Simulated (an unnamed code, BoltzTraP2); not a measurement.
# La2AsN (invented, CuAu-ordered zincblende type): band edges, effective masses and transport, part 3 of 5

How do electrons and holes move in La2AsN (invented, CuAu-ordered zincblende type)? Find the band edges, their curvature and the transport coefficients against doping.

unnamed code; DFT PBE, scalar-relativistic, plane waves, PAW.

So far, gap on the ground-state mesh (eV): step 2 (a first look on a coarse mesh) 0.613; step 3 (rough relaxation) 0.324; step 4 (relaxation) 0.352; step 5 (tight relaxation) 0.365; step 6 (bands over the whole zone) 0.365. The relaxed cell has a = 4.381, c = 6.074 Å (conventional setting).

## (7) Locating the extrema

An extremum need not lie on a mesh point. Small steps around each candidate give slope and curvature, and a Newton step moves towards the true extremum.

The input, input.yaml:

```yaml
crystal:
  lattice:
    - [4.3805266614, 0.0, 0.0]
    - [0.0, 4.3805266614, 0.0]
    - [0.0, 0.0, 6.07424587]
  atoms:
    - { symbol: "N", position: [0.0, 0.0, 0.0] }
    - { symbol: As, position: [0.5, 0.5, 0.5] }
    - { symbol: La, position: [0.0, 0.5, 0.1857241212] }
    - { symbol: La, position: [0.5, 0.0, 0.8142758788] }
kpoints:
  mp_grid: { grid: [8, 8, 6] }
hamiltonian:
  xc: pbe
scf:
  occupations: { method: gaussian, width: 0.01 }
  n_extra_bands: 10
output:
  eigenvalues: true
  eigenstates:
    kpoints:
      - [0.428571429, 0.428571429, 0.0]
      - [0.464285714, 0.428571429, 0.0]
      - [0.428571429, 0.464285714, 0.0]
      - [0.428571429, 0.428571429, 0.049523121]
      - [0.453825242, 0.453825242, 0.0]
      - [0.453825242, 0.403317615, 0.0]
      - [0.453825242, 0.428571429, 0.035018135]
      - [0.453825242, 0.428571429, -0.035018135]
      - [0.428571429, 0.453825242, 0.035018135]
      - [0.428571429, 0.453825242, -0.035018135]
      - [0.392857143, 0.428571429, 0.0]
      - [0.428571429, 0.392857143, 0.0]
      - [0.428571429, 0.428571429, -0.049523121]
      - [0.403317615, 0.403317615, 0.0]
      - [0.403317615, 0.453825242, 0.0]
      - [0.403317615, 0.428571429, -0.035018135]
      - [0.403317615, 0.428571429, 0.035018135]
      - [0.428571429, 0.403317615, -0.035018135]
      - [0.428571429, 0.403317615, 0.035018135]
checkpoint:
  read: start.run
  write: ck
  compress: false
  write_wavefunctions: false
  write_every: 100000
```

Launch:

```
$ dft run input.yaml --threads 2 --pin off --max-ram 5120MiB --backend cpu --events-out ev --progress --plain --runs-dir out
```

Numbers of over 12 decimals in the logs are rounded to 6 here.

Log:

```text
[...]
Crystal: 4 atoms, lattice volume = 116.559 Å³
Basis set: ecut = 420 eV, 2309 PW (Γ)
Bands: 31, of which v1, the nominal top of the filled ones, is band 21 counted from 1 (20 counted from 0)
Symmetry: 8 space group operations
[...]
k-points: 60 of 384 (time reversal used)
[...]
SCF iter   2: F=-17744.712932 eV  HF=-17744.712932 eV  |F-HF|=3.98e-9  |Δ(HF+E_count)|=   2.30e-8  Δρ=1.05e-6  dr2=2.36e-9  ethr=3.46e-12  ⟨swp⟩=7.7  Hψ=7937  notcnv=0
SCF 1 converged in 2 iterations: F = -17744.712932 eV  dr2 = 2.36e-9
[...]
SCF converged after 2 iterations
Free energy (F): -17744.712932 eV
[...]
Internal energy: -17744.712932 eV  (E = F + TS)
E sigma→0 (E₀):  -17744.712932 eV
Fermi energy:    8.235112 eV
[...]
--- Band table (eV; the first three rows and the last of 60) ---
  k-point 0: bands = [... 17 lower, 6.3952, 6.4717, 8.0527, 8.0527, 8.4173, 9.9422, 10.7101, 10.7671, ... 6 higher]
  k-point 1: bands = [... 17 lower, 6.4494, 6.4494, 7.9251, 7.9251, 8.6990, 10.0034, 10.7104, 10.8035, ... 6 higher]
  k-point 2: bands = [... 17 lower, 6.5857, 6.5857, 7.6556, 7.6556, 9.1289, 10.1559, 10.7109, 10.7683, ... 6 higher]
  k-point 59: bands = [... 17 lower, 7.0423, 7.0423, 7.4113, 7.7516, 9.4012, 9.9857, 10.1592, 10.1592, ... 6 higher]
```

The job ended after 8.8 s (2 threads of AMD EPYC 7R43, shared host; peak memory 0.52 GiB).

## (8) Locating the extrema

input.yaml, the sections that differ from step 7:

```yaml
output:
  eigenvalues: true
  eigenstates:
    kpoints:
      - [0.39603558, 0.39603558, 0.0]
      - [0.407940341, 0.39603558, 0.0]
      - [0.39603558, 0.407940341, 0.0]
      - [0.39603558, 0.39603558, 0.016507707]
      - [0.404453517, 0.404453517, 0.0]
      - [0.404453517, 0.387617642, 0.0]
      - [0.404453517, 0.39603558, 0.011672712]
      - [0.404453517, 0.39603558, -0.011672712]
      - [0.39603558, 0.404453517, 0.011672712]
      - [0.39603558, 0.404453517, -0.011672712]
      - [0.384130818, 0.39603558, 0.0]
      - [0.39603558, 0.384130818, 0.0]
      - [0.39603558, 0.39603558, -0.016507707]
      - [0.387617642, 0.387617642, 0.0]
      - [0.387617642, 0.404453517, 0.0]
      - [0.387617642, 0.39603558, -0.011672712]
      - [0.387617642, 0.39603558, 0.011672712]
      - [0.39603558, 0.387617642, -0.011672712]
      - [0.39603558, 0.387617642, 0.011672712]
# crystal, kpoints, hamiltonian, scf, checkpoint: as in step 7
```

Log:

```text
[...]
Crystal: 4 atoms, lattice volume = 116.559 Å³
Basis set: ecut = 420 eV, 2309 PW (Γ)
Bands: 31, of which v1, the nominal top of the filled ones, is band 21 counted from 1 (20 counted from 0)
Symmetry: 8 space group operations
[...]
k-points: 60 of 384 (time reversal used)
[...]
--- Band table (eV; the first three rows and the last of 60) ---
  k-point 0: bands = [... 17 lower, 6.3952, 6.4717, 8.0527, 8.0527, 8.4173, 9.9422, 10.7101, 10.7671, ... 6 higher]
  k-point 1: bands = [... 17 lower, 6.4494, 6.4494, 7.9251, 7.9251, 8.6990, 10.0034, 10.7104, 10.8035, ... 6 higher]
  k-point 2: bands = [... 17 lower, 6.5857, 6.5857, 7.6556, 7.6556, 9.1289, 10.1559, 10.7109, 10.7683, ... 6 higher]
  k-point 59: bands = [... 17 lower, 7.0423, 7.0423, 7.4113, 7.7516, 9.4012, 9.9857, 10.1592, 10.1592, ... 6 higher]
[key lines of the parts left out:]
SCF converged after 2 iterations
Free energy (F): -17744.712932 eV
Fermi energy:    8.235112 eV
```

Elapsed: 8.3 s, on 2 threads; peak memory 0.52 GiB.

## (9) Curvature at the band edges

Central differences along 13 directions give the curvature at each extremum. Two step lengths are used, which the caption names.

input.yaml, the sections that differ from step 8:

```yaml
output:
  eigenvalues: true
  eigenstates:
    kpoints:
      - [0.0, 0.0, 0.0]
      - [0.00557746, 0.0, 0.0]
      - [0.0, 0.00557746, 0.0]
      - [0.0, 0.0, 0.00773397]
      - [0.00394386, 0.00394386, 0.0]
      - [0.00394386, -0.00394386, 0.0]
      - [0.00394386, 0.0, 0.005468743]
      - [0.00394386, 0.0, -0.005468743]
      [... 151 more points cut here ...]
# crystal, kpoints, hamiltonian, scf, checkpoint: as in step 8
```

Log:

```text
[...]
Crystal: 4 atoms, lattice volume = 116.559 Å³
Basis set: ecut = 420 eV, 2309 PW (Γ)
Bands: 31, of which v1, the nominal top of the filled ones, is band 21 counted from 1 (20 counted from 0)
Symmetry: 8 space group operations
[...]
k-points: 60 of 384 (time reversal used)
[...]
SCF iter   2: F=-17744.712932 eV  HF=-17744.712932 eV  |F-HF|=3.98e-9  |Δ(HF+E_count)|=   2.30e-8  Δρ=1.05e-6  dr2=2.36e-9  ethr=3.46e-12  ⟨swp⟩=7.7  Hψ=7937  notcnv=0
SCF 1 converged in 2 iterations: F = -17744.712932 eV  dr2 = 2.36e-9
[...]
SCF converged after 2 iterations
Free energy (F): -17744.712932 eV
[...]
Internal energy: -17744.712932 eV  (E = F + TS)
E sigma→0 (E₀):  -17744.712932 eV
Fermi energy:    8.235112 eV
[...]
--- Band table (eV; the first three rows and the last of 60) ---
  k-point 0: bands = [... 17 lower, 6.3952, 6.4717, 8.0527, 8.0527, 8.4173, 9.9422, 10.7101, 10.7671, ... 6 higher]
  k-point 1: bands = [... 17 lower, 6.4494, 6.4494, 7.9251, 7.9251, 8.6990, 10.0034, 10.7104, 10.8035, ... 6 higher]
  k-point 2: bands = [... 17 lower, 6.5857, 6.5857, 7.6556, 7.6556, 9.1289, 10.1559, 10.7109, 10.7683, ... 6 higher]
  k-point 59: bands = [... 17 lower, 7.0423, 7.0423, 7.4113, 7.7516, 9.4012, 9.9857, 10.1592, 10.1592, ... 6 higher]
```

It took 24 s on 2 threads; peak memory 0.6 GiB.

Numbers from this step:

* gap: 0.3646 eV
* least direct gap at the extrema: 0.3646 eV

Principal masses from central differences at 0.008 and 0.03 1/Å; none where several bands meet, where no mass tensor could be fitted or where the gap at the point is too small for a parabola. Band extrema:

```
      band     point      k1      k2  k3  valleys in the zone  degeneracy  E - E_VBM (eV)  direct gap there (eV)  m1 (m_e)  m2 (m_e)  m3 (m_e)  DOS mass of one valley (m_e)  conductivity mass (m_e)  non-parabolicity (1/eV)
conduction         Γ       0       0   0                    1           1          0.3646                 0.3646     0.256     0.256     0.319                         0.276                    0.274                        -
   valence         Γ       0       0   0                    1           2               0                 0.3646         -         -         -                             -                        -                        -
   valence  Γ-M 0.80  0.3995  0.3995   0                    4           1         -0.2016                  1.341     0.883      1.56      2.14                          1.44                     1.34                        -
```

Cartesian directions of the cell. Directional masses, by row:

```
      band     point  branch from the edge  offset from the edge (eV)  m along 100 (m_e)  m along 010 (m_e)  m along 001 (m_e)  m along 110 (m_e)  m along 101 (m_e)  m along 011 (m_e)  m along 111 (m_e)
conduction         Γ                     1                          0              0.256              0.256              0.319              0.256              0.284              0.284              0.274
   valence         Γ                     1                          0               1.68               1.68              0.814              0.832                1.1                1.1              0.835
   valence         Γ                     2                          0              0.241              0.241              0.814              0.281              0.365              0.365              0.357
   valence  Γ-M 0.80                     1                          0               1.13               1.13               2.15              0.881               1.48               1.48                1.1
```

The band alignment (eV, zero at the valence-band maximum):

```
                  energy (eV)
    conduction Γ         0.36
       valence Γ         0.00
       valence Γ         0.00
valence Γ-M 0.80        -0.20
```

The refined gap is 0.365 eV, within a few meV of the value on the ground-state mesh. Spin–orbit coupling is left out, and with these heavy atoms it can move the edges and change the masses.

[end of part 3 of 5]

[Launcher and loader lines and one remark on files are left out of these logs.]

[Logs are printed without paths, hosts, clocks, repeated set-up lines and the standing remarks that a program may print on its own settings, such as how far it seeks lower states.]

[Hosts, paths, dates, database ids (printed as entryN), source tags and the programs' standing remarks are cut or masked in the printed files.]
